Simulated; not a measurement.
## 1T-SbSeI bilayer, AA: dipole of the cell against applied field, fitted and tested on a withheld row

System: 1T-SbSeI bilayer, AA, 2 I, 2 Sb and 2 Se in the cell. Cell as run: a = 4.100, b = 4.100, c = 28.214 Å, angles 90.0, 90.0, 120.0°, 6 atoms. From the study “1T-SbSeI bilayer (AA) in a perpendicular field”.

Method: plane-wave DFT, PBE-D3(BJ), built-in PAW; response to a field along the normal, atoms held. The program's warnings: xc potential rough in thin density. Semilocal functionals give gaps that are too small, and excitons are not included. The field series itself is without spin-orbit coupling.

Computed values, one withheld:

| applied field (V/Å) | dipole of the cell (e·Å) |
| --- | --- |
| -0.25 | -0.2329 |
| -0.03 | -0.0268 |
| 0 | 0.0012 |
| 0.03 | 0.0293 |
| 0.15 | ? |
| 0.25 | 0.2351 |

Choose a law, fit it, and give the withheld dipole of the cell (applied field = 0.15 V/Å).

**Law.** In a weak field the induced dipole is proportional to the field, so the points should lie on a straight line whose intercept is the permanent dipole. In symbols, p = c0 + c1 F, with dipole of the cell in e·Å.

**Fit.** Least squares on 5 rows: the means are 0 for F and 0.00118 for the value; the sums about the means are Sxx = 0.1268 and Sxy = 0.118683. So c1 = Sxy/Sxx = 0.935986 and c0 = 0.00118 − c1 × 0 = 0.00118.

| applied field (V/Å) | computed | fit | computed − fit |
| --- | --- | --- | --- |
| -0.25 | -0.2329 | -0.23282 | -0.00008 |
| -0.03 | -0.0268 | -0.02690 | 0.00010 |
| 0 | 0.0012 | 0.00118 | 0.00002 |
| 0.03 | 0.0293 | 0.02926 | 0.00004 |
| 0.25 | 0.2351 | 0.23518 | -0.00008 |

The slope, 0.936 e Å²/V, is the response of the cell; times 14.40 eV Å it is a polarisability volume α of 13.5 Å³. Over the cell's area of 14.56 Å², 4πα/A = 11.6 Å, which in a slab model is d (1 − 1/ε).

**Prediction.** At applied field = 0.15 V/Å the law predicts 0.14158 e·Å. The computed value is 0.1415 e·Å, 0.00008 below the prediction (0.1 % of it). The row lies between fitted rows, so this is an interpolation. The miss is about equal to the rms residual of the fit, 0.00007.

Wall times in the study that this comes from, which may hold more runs than are used here (PBE-D3(BJ), SbSeI, 6 atoms, k-mesh 12×12×1, cutoff 420 eV), all on 4 threads of Intel Xeon 6975P-C (Granite Rapids), shared host:

| run | runs | wall time |
| --- | --- | --- |
| SCF, bands and DOS | 2 | 20 to 22 s each |
| SCF and bands | 4 | 14 to 15 s each |

[Hosts, paths, dates, database ids (printed as entryN), source tags and the programs' standing remarks are cut or masked in the printed files.]

[Maps of the electrostatic potential energy from the program leave out the sawtooth potential of an applied field or a dipole correction, so their vacuum need not be flat; planar profiles and work functions include it.]
